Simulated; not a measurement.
# Quasiparticle gap of P (honeycomb bilayer)

How far does one-shot GW move the PBE gap of P (honeycomb bilayer)?

Program: an electronic-structure code. Level of theory: PBE, then G0W0 on it, plane waves, PAW. Results are calculated unless marked as measured.

## Step 1: The starting structure

The cell holds 4 atoms: 4 P. Cell: a = 3.280 Å, b = 3.280 Å, c = 38.800 Å, α = 90.0°, β = 90.0°, γ = 120.0°. Regions: layer 1 (P-hc), 2 atoms (2 P); layer 2 (P-hc), 2 atoms (2 P). Vacuum lies along c.

The start is a generated structure, not a measured one. At the settings of the band run the largest force is still 0.09 eV/Å. The Coulomb interaction is cut off across the vacuum.

## Step 2: Relaxation

The structure is relaxed first.

This step: DFT, PBE-D3(BJ), plane waves, PAW; PAW set soft_1.

input.yaml

```yaml
crystal:
  lattice:
    - [3.28, 0.0, 0.0]
    - [-1.64, 2.8405633244, 0.0]
    - [0.0, 0.0, 38.8]
  atoms:
    - { symbol: P, position: [0.3333333333, 0.6666666667, 0.4574742268] }
    - { symbol: P, position: [0.6666666667, 0.3333333333, 0.4255154639] }
    - { symbol: P, position: [0.6666666667, 0.3333333333, 0.5744845361] }
    - { symbol: P, position: [0.3333333333, 0.6666666667, 0.5425257732] }
  periodic: [true, true, false]
kpoints:
  mp_grid: { grid: [9, 9, 1] }
hamiltonian:
  xc: pbe
  dispersion: d3bj
  pseudopotentials: { kind: paw, paw: { folder: soft_1 } }
scf:
  occupations: { method: fermi_dirac, width: 0.02 }
relax:
  f_tol: 0.01
  max_steps: 100
  cell: {}
```

Started as:

```bash
dft run input.yaml --threads 3 --pin off --max-ram 92160MiB --backend cuda --events-out ev --progress --plain --runs-dir out --devices 1 --max-vram 13GiB
```

Numbers of over 12 decimals in the logs are rounded to 6 here.

The log of the run:

```text
GPUs: using 1 of 1 available (devices: 1).
Engine: dft, x86_64-unknown-linux-gnu
Pseudopotentials: kind: paw
Pseudopotential: P, paw, valence charge 5, recommended cutoff 420 eV (normal), soft_1/P.paw
Functional definition: PBE
  parameter kappa = 0.804
  parameter beta = 0.066725
  exchange = pbe_x(kappa = kappa, mu = beta*pi^2/3)
  correlation = pbe_c(beta = beta)
device memory: the entry about to start is reckoned to put 1.4 GiB on a device that reports 50.1 GiB free (of which the cap on the GPU budget leaves the run 13.0 GiB)
GPU FFT provider: cuFFT
GPU libraries: cuBLAS 13.8.2, cuFFT 12.4.0, cuSOLVER 12.3.4
Crystal: 4 atoms, lattice volume = 361.501 Å³
Basis set: ecut = 420 eV, 7185 PW (Γ), exchange–correlation on 48×48×540 points (8 copies of the dense FFT grid, shifted against one another)
Bands: 14, of which v1, the nominal top of the filled ones, is band 10 counted from 1 (9 counted from 0)
Symmetry: 12 space group operations
Space group: P-6m2 (ITA 187), of the structure as read, at distance tolerance 7.1e-5 Å
k-points: 12 of 81 (time reversal used)
Non-local potential: P, projectors of the file, l = 0: 2, l = 1: 2, l = 2: 1
PAW form: soft (Blöchl's): semilocal exchange-correlation on the pseudo side does not see the compensation charge
PAW one-centre angular grid: P, 110 points (default); XC on 64 Gauss nodes
Initial density: superposition of atomic densities (neutral atoms: chi_scale 0, normalization atom)
Initial wavefunctions: pseudopotential atomic-orbital guess
GPU buffer pool allocated for 155520 grid points (all kernels)
GPU transforms: local potential and band sums: pruned to the plane-wave sphere, on 24×24×270
Functional: x = pbe(κ = 0.804, μ = 0.219515), c = pbe(β = 0.066725)
SCF iter   1: F=—  HF=-3023.704770 eV  |F-HF|=—  |Δ(HF+E_count)|=         —  Δρ=1.77e-2  dr2=8.65e-1  ethr=3.10e-3  ⟨swp⟩=15.7  Hψ=2045  notcnv=0
preconditioner: auto → Resta (q_TF=auto, 1.684 Å⁻¹)  ε∞=2.0  [insulator: Δε(μ)=0.943 eV  Ē_g=8.850 eV  σ=0.020 eV  W_gap=1.00  n_scr=20 (ndim 8)  ℏωp=8.7 eV  f_vac=0.729  D(μ)=0.00/eV (n_scr^D=0)  ε∞_Penn≈2.0  vacuum switching on, ρ_ref=5.7e-3 e/Å³]
SCF iter   2: F=—  HF=-3023.532809 eV  |F-HF|=—  |Δ(HF+E_count)|=   1.72e-1  Δρ=9.09e-3  dr2=2.24e-1  ethr=3.10e-3  ⟨swp⟩=1.1  Hψ=274  notcnv=0
SCF iter   3: F=—  HF=-3023.500388 eV  |F-HF|=—  |Δ(HF+E_count)|=   3.24e-2  Δρ=1.32e-3  dr2=2.48e-2  ethr=1.12e-3  ⟨swp⟩=3.4  Hψ=383  notcnv=0
SCF iter   4: F=—  HF=-3023.496306 eV  |F-HF|=—  |Δ(HF+E_count)|=   4.08e-3  Δρ=8.06e-4  dr2=3.04e-3  ethr=1.24e-4  ⟨swp⟩=3.5  Hψ=369  notcnv=0
SCF iter   5: F=—  HF=-3023.497466 eV  |F-HF|=—  |Δ(HF+E_count)|=   1.16e-3  Δρ=8.15e-4  dr2=3.76e-3  ethr=1.52e-5  ⟨swp⟩=3.6  Hψ=448  notcnv=0
SCF iter   6: F=—  HF=-3023.496309 eV  |F-HF|=—  |Δ(HF+E_count)|=   1.16e-3  Δρ=4.53e-4  dr2=1.18e-3  ethr=1.52e-5  ⟨swp⟩=2.1  Hψ=256  notcnv=0
SCF iter   7: F=—  HF=-3023.495883 eV  |F-HF|=—  |Δ(HF+E_count)|=   4.27e-4  Δρ=7.57e-5  dr2=2.55e-5  ethr=5.88e-6  ⟨swp⟩=3.0  Hψ=388  notcnv=0
SCF iter   8: F=—  HF=-3023.495965 eV  |F-HF|=—  |Δ(HF+E_count)|=   8.28e-5  Δρ=1.22e-5  dr2=6.94e-7  ethr=1.28e-7  ⟨swp⟩=3.4  Hψ=397  notcnv=0
SCF iter   9: F=—  HF=-3023.495965 eV  |F-HF|=—  |Δ(HF+E_count)|=   2.70e-8  Δρ=4.16e-6  dr2=1.22e-7  ethr=5.00e-10  ⟨swp⟩=8.0  Hψ=970  notcnv=0
SCF iter  10: F=-3023.495965 eV  HF=-3023.495965 eV  |F-HF|=5.77e-9  |Δ(HF+E_count)|=   4.00e-8  Δρ=8.60e-7  dr2=7.60e-9  ethr=5.00e-10  ⟨swp⟩=6.1  Hψ=741  notcnv=0
SCF 1 converged in 10 iterations: F = -3023.495965 eV  dr2 = 7.60e-9
  greatest PAW one-centre occupation: 0.818 electrons in one spin orbital (limit 2), on the P atom at site 3 (counted from 0), in its partial waves of l = 0
relax step   1: F+E_penalty+E_count = -3023.49596542 eV  Δ(F+E_penalty+E_count) = +0.000e0 eV  max|allowed force component| = 3.215e-1 eV/Å  Δτ_max = 0.0000 Å  P = -1.401 N/m  Ω = 361.501 Å³  fix = [c, alpha, beta]  reactions: c -0.000 N/m  (10 SCF iters, dr2 threshold 1.00e-7 eV, accepted)
[...]
relax step   2: F+E_penalty+E_count = -3023.58207628 eV  Δ(F+E_penalty+E_count) = -8.611e-2 eV  max|allowed force component| = 4.316e-2 eV/Å  Δτ_max = 0.1946 Å  P = -0.812 N/m  Ω = 358.588 Å³  energy of the carried Pulay correction = +2.490e-5 eV  fix = [c, alpha, beta]  reactions: c -0.000 N/m  (8 SCF iters, dr2 threshold 4.00e-7 eV, accepted)
[...]
relax step   3: F+E_penalty+E_count = -3023.58799608 eV  Δ(F+E_penalty+E_count) = -5.920e-3 eV  max|allowed force component| = 1.790e-1 eV/Å  Δτ_max = 0.0596 Å  P = +0.284 N/m  Ω = 353.273 Å³  energy of the carried Pulay correction = +7.085e-5 eV  fix = [c, alpha, beta]  reactions: c +0.000 N/m  (6 SCF iters, dr2 threshold 4.00e-7 eV, accepted)
[...]
relax step   4: F+E_penalty+E_count = -3023.59132881 eV  Δ(F+E_penalty+E_count) = -3.333e-3 eV  max|allowed force component| = 5.428e-2 eV/Å  Δτ_max = 0.0246 Å  P = +0.107 N/m  Ω = 354.532 Å³  energy of the carried Pulay correction = +5.990e-5 eV  fix = [c, alpha, beta]  reactions: c +0.000 N/m  (6 SCF iters, dr2 threshold 4.00e-7 eV, accepted)
[...]
relax step   5: F+E_penalty+E_count = -3023.59244512 eV  Δ(F+E_penalty+E_count) = -1.116e-3 eV  max|allowed force component| = 2.417e-2 eV/Å  Δτ_max = 0.0318 Å  P = +0.070 N/m  Ω = 354.969 Å³  energy of the carried Pulay correction = +5.611e-5 eV  fix = [c, alpha, beta]  reactions: c +0.000 N/m  (6 SCF iters, dr2 threshold 1.84e-7 eV, accepted)
[...]
relax step   6: F+E_penalty+E_count = -3023.59261086 eV  Δ(F+E_penalty+E_count) = -1.657e-4 eV  max|allowed force component| = 3.015e-3 eV/Å  Δτ_max = 0.0140 Å  P = +0.004 N/m  Ω = 355.113 Å³  energy of the carried Pulay correction = +5.486e-5 eV  fix = [c, alpha, beta]  reactions: c +0.000 N/m  (6 SCF iters, dr2 threshold 3.65e-8 eV, accepted)
[...]
relax step   7: F+E_penalty+E_count = -3023.59256490 eV  Δ(F+E_penalty+E_count) = +4.597e-5 eV  max|allowed force component| = 3.037e-3 eV/Å  Δτ_max = 0.0000 Å  P = +0.003 N/m  Ω = 355.113 Å³  fix = [c, alpha, beta]  reactions: c +0.000 N/m  stress off target by 2.79e-3 N/m on what of the cell is left free  SCF on the basis re-selected at this cell (its energy is not comparable with the rows above)  (7 SCF iters)
basis re-selected at this cell: Δ(F+E_penalty+E_count) = +4.597e-5 eV, ΔP = -0.002 N/m vs the last step (what re-selecting the basis moved, of the pressure what is left beyond the Pulay correction that the steps carried, after the strain that the cell walked since its last selection, with what the two solves' SCF thresholds leave and, on support functions, any second-order correction that the steps lacked; it is no m [...]
SCF converged after 7 iterations
Free energy (F): -3023.592565 eV
Harris-Foulkes:  -3023.592565 eV  (|F-HF|=1.46e-11)
Internal energy: -3023.592565 eV  (E = F + TS)
E sigma→0 (E₀):  -3023.592565 eV
Fermi energy:    -5.121403 eV
--- Per-component energies (eV) ---
  E_band       = -228.094989
  E_kinetic    = 271.841023
  E_local      = -26431.503121  (includes V_loc(G=0)·N_el)
  E_nonlocal   = 130.798957
  E_hartree    = 13036.521510
  E_xc         = -289.655865
  E_vxc        = -241.404199  (∫ρ·V_xc dr)
  E_paw        = -2232.688940  (= ΣΔE_a)
  E_vpaw       = -30.870659  (= ΣTr[D̂ρ^β])
  E_aug_tail   = -0.000001  (compensation charges beyond the density's cutoff)
  E_ewald      = 12492.085318
  E_disp       = -0.991445  (pairwise vdW)
  E_smearing   = -0.000000  (= −TS)
  E_closure    = -0.000000  (closes the sum)
  Σ components = -3023.592565   (vs F -3023.592565, Δ=0.00e0)
--- Forces (eV/Å), atoms counted from 1 ---
  atom   1  P     -0.00000000     0.00000000    -0.00303745
  atom   2  P      0.00000000     0.00000000     0.00100523
  atom   3  P      0.00000000     0.00000000    -0.00100523
  atom   4  P     -0.00000000     0.00000000     0.00303745
  max |Σ_I F_I| component: 3.08e-33 eV/Å
--- 2D stress c σ (N/m, compression-positive) ---
        0.002789       0.000000       0.000000
        0.000000       0.002789       0.000000
        0.000000       0.000000       0.000000
  P = ½ c Tr σ = 0.0028 N/m
--- Band table (eV; the first three rows and the last of 12) ---
  k-point 0: bands = [... 6 lower, -6.2062, -6.1958, -6.1958, -6.1685, -2.1881, -2.1881, -2.1834, -2.1581]
  k-point 1: bands = [... 6 lower, -6.9709, -6.6334, -6.6223, -6.0644, -2.7157, -2.6593, -1.6563, -1.6175]
  k-point 2: bands = [... 6 lower, -7.4060, -7.3940, -6.6676, -5.8908, -3.7229, -3.5875, -0.9011, -0.8880]
  k-point 11: bands = [... 6 lower, -8.1795, -7.9561, -7.8849, -7.6937, -4.2256, -3.9205, -1.0365, -0.9562]
--- Relaxed structure (6 steps of the walk, 6 accepted, 1 SCFs on fresh bases) ---
  F+E_penalty+E_count = -3023.59256490 eV   max|allowed force component| = 3.037e-3 eV/Å   (the final SCF, on the basis selected at the relaxed cell)
  cell:  # Å, volume = 355.1131 Å³
    - [3.250889, 0, 0.0]
    - [-1.625445, 2.815353, 0.0]
    - [0.0, 0.0, 38.8]
  atoms:
    - { symbol: P, position: [0.333333, 0.666667, 0.449573] }
    - { symbol: P, position: [0.666667, 0.333333, 0.417454] }
    - { symbol: P, position: [0.666667, 0.333333, 0.582546] }
    - { symbol: P, position: [0.333333, 0.666667, 0.550427] }
```

It took 10 s on 1 × NVIDIA H100 80GB HBM3 (shared by 6 runs) with 3 threads of AMD EPYC 7R13 (Zen 3), shared host; peak memory 0.96 GiB.

The steps of the relaxation:

| step | energy less that of the first step (eV) | largest force component (eV/Å) | volume (Å³) |
| --- | --- | --- | --- |
| 1 | 0.0000 | 0.3215 | 361.50 |
| 2 | -0.0861 | 0.0432 | 358.59 |
| 3 | -0.0920 | 0.1790 | 353.27 |
| 4 | -0.0954 | 0.0543 | 354.53 |
| 5 | -0.0965 | 0.0242 | 354.97 |
| 6 | -0.0966 | 0.0030 | 355.11 |
| 7* | -0.0966 | 0.0030 | 355.11 |

Relaxation steps marked * repeat the geometry before them on a plane-wave basis chosen anew for their cell, so energy and pressure can jump there.

Forces are held to the 12 operations that the run works with; a distortion that breaks them can't arise in this run.

| cell as run | before | after | change |
| --- | --- | --- | --- |
| a (Å) | 3.280 | 3.251 | -0.9 % |
| b (Å) | 3.280 | 3.251 | -0.9 % |

The atoms that moved most (Å, along periodic axes as changes of fractional coordinates times the final cell, across vacuum about the mean position):

| atom | dx | dy | dz | length |
| --- | --- | --- | --- | --- |
| P2 | 0.000 | 0.000 | -0.313 | 0.313 |
| P3 | 0.000 | 0.000 | 0.313 | 0.313 |
| P4 | 0.000 | 0.000 | 0.307 | 0.307 |
| P1 | 0.000 | 0.000 | -0.307 | 0.307 |

Final coordinates:

```xyz
4
Lattice="3.2509 0.0000 0.0000 -1.6254 2.8154 0.0000 0.0000 0.0000 38.8000" Properties=species:S:1:pos:R:3
P     0.0000    1.8769   17.4434
P     1.6254    0.9385   16.1972
P     1.6254    0.9385   22.6028
P     0.0000    1.8769   21.3566
```

The program's warnings for this run: band table not solved further.

## Step 3: The PBE band structure

Levels along a band path and on the mesh show where this functional puts the band edges.

This step: DFT, PBE, plane waves, PAW; PAW set soft_1.

The cell differs from the one that the last finished run ended in (c 38.800 → 36.000 Å).

input.yaml

```yaml
crystal:
  lattice:
    - [3.2508893006, 0.0, 0.0]
    - [-1.6254446503, 2.8153527192, 0.0]
    - [0.0, 0.0, 36.0]
  atoms:
    - { symbol: P, position: [0.3333333333, 0.6666666667, 0.4456512842] }
    - { symbol: P, position: [0.6666666667, 0.3333333333, 0.4110341865] }
    - { symbol: P, position: [0.6666666667, 0.3333333333, 0.5889658135] }
    - { symbol: P, position: [0.3333333333, 0.6666666667, 0.5543487158] }
  periodic: [true, true, false]
kpoints:
  mp_grid: { grid: [6, 6, 1] }
  band_path:
    path:
      - [0, 0, 0]
      - [0.5, 0, 0]
      - [0.3333333333333, 0.3333333333333, 0]
      - [0, 0, 0]
    npoints: 10
hamiltonian:
  xc: pbe
  pseudopotentials: { kind: paw, paw: { folder: soft_1 } }
scf:
  occupations: { method: fermi_dirac, width: 0.02 }
  n_extra_bands: 5
output:
  eigenvalues: true
  forces: true
  stress: true
  write_density: true
  write_potential: true
  elf: true
  volumetric_format: npy
```

The log of the run:

```text
[...]
GPUs: using 1 of 1 available (devices: 1).
[...]
GPU FFT provider: cuFFT
GPU libraries: cuBLAS 13.8.2, cuFFT 12.4.0, cuSOLVER 12.3.4
Crystal: 4 atoms, lattice volume = 329.486 Å³
Basis set: ecut = 420 eV, 6541 PW (Γ), exchange–correlation on 48×48×486 points (8 copies of the dense FFT grid, shifted against one another)
Bands: 15, of which v1, the nominal top of the filled ones, is band 10 counted from 1 (9 counted from 0)
Symmetry: 12 space group operations
[...]
k-points: 7 of 36 (time reversal used)
[...]
GPU buffer pool allocated for 139968 grid points (all kernels)
[...]
SCF iter   1: F=—  HF=-3022.769025 eV  |F-HF|=—  |Δ(HF+E_count)|=         —  Δρ=1.89e-2  dr2=8.98e-1  ethr=3.10e-3  ⟨swp⟩=15.0  Hψ=1267  notcnv=0
[...]
SCF iter   9: F=-3022.550984 eV  HF=-3022.550984 eV  |F-HF|=1.80e-8  |Δ(HF+E_count)|=   4.07e-8  Δρ=1.96e-6  dr2=3.09e-8  ethr=5.00e-10  ⟨swp⟩=23.6  Hψ=1259  notcnv=0
SCF 1 converged in 9 iterations: F = -3022.550984 eV  dr2 = 3.09e-8
[...]
NSCF: frozen V_eff on 31 k-points, pencils in batches of 32, up to order 68
WARN: The output density's exchange-correlation potential varies sharply where the density is thin. Do not read a vacuum level from v_tot or v_xc, or from such a field of the output density. On a cell that repeats whose density bears no net charge and no dipole along the vacuum's axis use v_es (v_loc + v_h of the components); under efield.dipole_correction with no amplitude use v_es + v_field, which holds any externa [...]
SCF converged after 9 iterations
Free energy (F): -3022.550984 eV
[...]
Internal energy: -3022.550984 eV  (E = F + TS)
E sigma→0 (E₀):  -3022.550984 eV
Fermi energy:    -5.113380 eV
[...]
--- Forces (eV/Å), atoms counted from 1 ---
  atom   1  P     -0.00000000     0.00000000    -0.08585367
  atom   2  P     -0.00000000    -0.00000000    -0.01616131
  atom   3  P     -0.00000000    -0.00000000     0.01616131
  atom   4  P     -0.00000000     0.00000000     0.08585367
  max |Σ_I F_I| component: 1.85e-16 eV/Å
--- 2D stress c σ (N/m, compression-positive) ---
        2.144824       0.000000       0.000000
       -0.000000       2.144824       0.000000
        0.000000       0.000000       0.000000
  P = ½ c Tr σ = 2.1448 N/m
--- Band table (eV; the first three rows and the last of 7) ---
  k-point 0: bands = [... 6 lower, -6.1943, -6.1839, -6.1839, -6.1606, -2.1780, -2.1780, -2.1729, -2.1480, ... 1 higher]
  k-point 1: bands = [... 6 lower, -7.0068, -6.9951, -6.8180, -5.9560, -3.2030, -3.1181, -1.2140 (-1.2140°), -1.1601, ... 1 higher]
  k-point 2: bands = [... 6 lower, -8.0282, -8.0157, -6.6852, -6.2145, -4.3548, -4.0620, -2.2802, -1.8149, ... 1 higher]
  k-point 6: bands = [... 6 lower, -8.1704, -7.9468, -7.8755, -7.6840, -4.2169, -3.9114, -1.0290, -0.9484, ... 1 higher]
  ° read free of the cell's end (the report's vacuum.weakly_bound_levels)
```

Wall time 9.4 s (1 × NVIDIA H100 80GB HBM3 (shared by 6 runs) with 3 threads); peak memory 0.98 GiB.

Numbers from this step:

| Item | Value |
| --- | --- |
| filled bands | 10 |
| gap | 1.487 eV |
| valence top at | k = (0.133, 0.133, 0.000) |
| conduction bottom at | k = (0.350, 0.000, 0.000) |
| least direct gap | 1.764 eV |
| cell height | 36 Å |
| thickness between outer atoms | 6.406 Å |
| ionisation potential (top face) | 5.857 eV |
| electron affinity (top face) | 4.370 eV |

Over mesh and path the gap is 1.487 eV, from k = (0.133, 0.133, 0.000) to k = (0.350, 0.000, 0.000). The least direct gap found is 1.764 eV, at k = (0.300, 0.000, 0.000). On the 6×6×1 mesh alone the same run gives 1.517 eV, so that mesh misses an edge of PBE: 1.517 − 1.487 = +0.030 eV. The program's warnings for this run: xc potential rough in thin density.

Electronic bands along the path, in eV, zero at the top of the highest nominally filled band:

| point | band 7 | band 8 | band 9 | band 10 | band 11 | band 12 | band 13 | band 14 |
| --- | --- | --- | --- | --- | --- | --- | --- | --- |
| Γ | -0.34 | -0.33 | -0.33 | -0.30 | 3.68 | 3.68 | 3.68 | 3.71 |
| halfway | -1.72 | -1.71 | -0.74 | -0.03 | 1.91 | 2.09 | 4.60 | 4.92 |
| M | -2.55 | -2.54 | -1.87 | -1.55 | 1.67 | 1.79 | 2.83 | 3.55 |
| halfway | -2.99 | -2.74 | -1.79 | -1.48 | 2.43 | 2.83 | 3.93 | 4.16 |
| K | -2.31 | -2.09 | -2.02 | -1.83 | 1.64 | 1.95 | 4.83 | 4.91 |
| halfway | -3.05 | -3.03 | -0.66 | -0.01 | 3.06 | 3.44 | 3.93 | 4.09 |
| Γ | -0.34 | -0.33 | -0.33 | -0.30 | 3.68 | 3.68 | 3.68 | 3.71 |

ELF in the ca plane at fractional y = 0.333, with atoms of P within 0.2 Å of it. It is the smooth field of the valence electrons, not physical close to the nuclei.

Ten even steps from '0' (0.00) to '9' (0.97), each cell a mean:
```
00000014688877765432000123467778887520000000
00000147999832553100000001246426999852000000
00000258999700352100000000144103999863100000
00000137899833663210000001256436999852000000
00000013678877775432000134567777886420000000
00000000123445666775200467666554321000000000
00000000000123566786201577765421100000000000
00000000134455666665200367666655432100000000
```
Columns run along c (16.0 Å, from fractional 0.28 to 0.73 of the cell), rows up along a (3.3 Å). Atoms in or near the plane, at fractional coordinates: P at (0.41, 0.67), P at (0.59, 0.67).

Electrostatic potential energy in the ca plane at fractional y = 0.333, with atoms of P within 0.2 Å of it. With pseudopotentials it is smooth inside the atoms' cores, unlike the true potential.

Values in eV, 5 rows by 16 columns, each cell a mean:
```
  0   0   0  -4 -31 -16  -3  -1  -1  -4 -21 -26  -2   0   0   0
  0   0   0  -7 -50 -28  -2  -1  -1  -3 -37 -44  -3   0   0   0
  0   0   0  -4 -33 -16  -3  -1  -1  -4 -22 -27  -2   0   0   0
  0   0   0  -1  -6 -10  -7  -1  -1  -9  -9  -5  -1   0   0   0
  0   0   0  -1  -5 -10  -7  -1  -1  -9  -9  -5  -1   0   0   0
```
Columns run along c (16.0 Å, from fractional 0.28 to 0.73 of the cell; values clipped at the 3rd and 97th percentile), rows up along a (3.3 Å). Atoms in or near the plane, at fractional coordinates: P at (0.41, 0.67), P at (0.59, 0.67).

(Part 1 of 2 ends here.)

[Paths, hosts, dates, memory and timing lines, banners, echoed tables and standing remarks are left out of the program output.]

[Logs are printed without paths, hosts, clocks, repeated set-up lines and the standing remarks that a program may print on its own settings, such as how far it seeks lower states.]

[Runs of the session that timed out or met a known fault of the program may be left out.]

[Cells called generated may have been cut or substituted from an entry of the Crystallography Open Database or the Materials Project.]

[Hosts, paths, dates, database ids (printed as entryN), source tags and the programs' standing remarks are cut or masked in the printed files.]
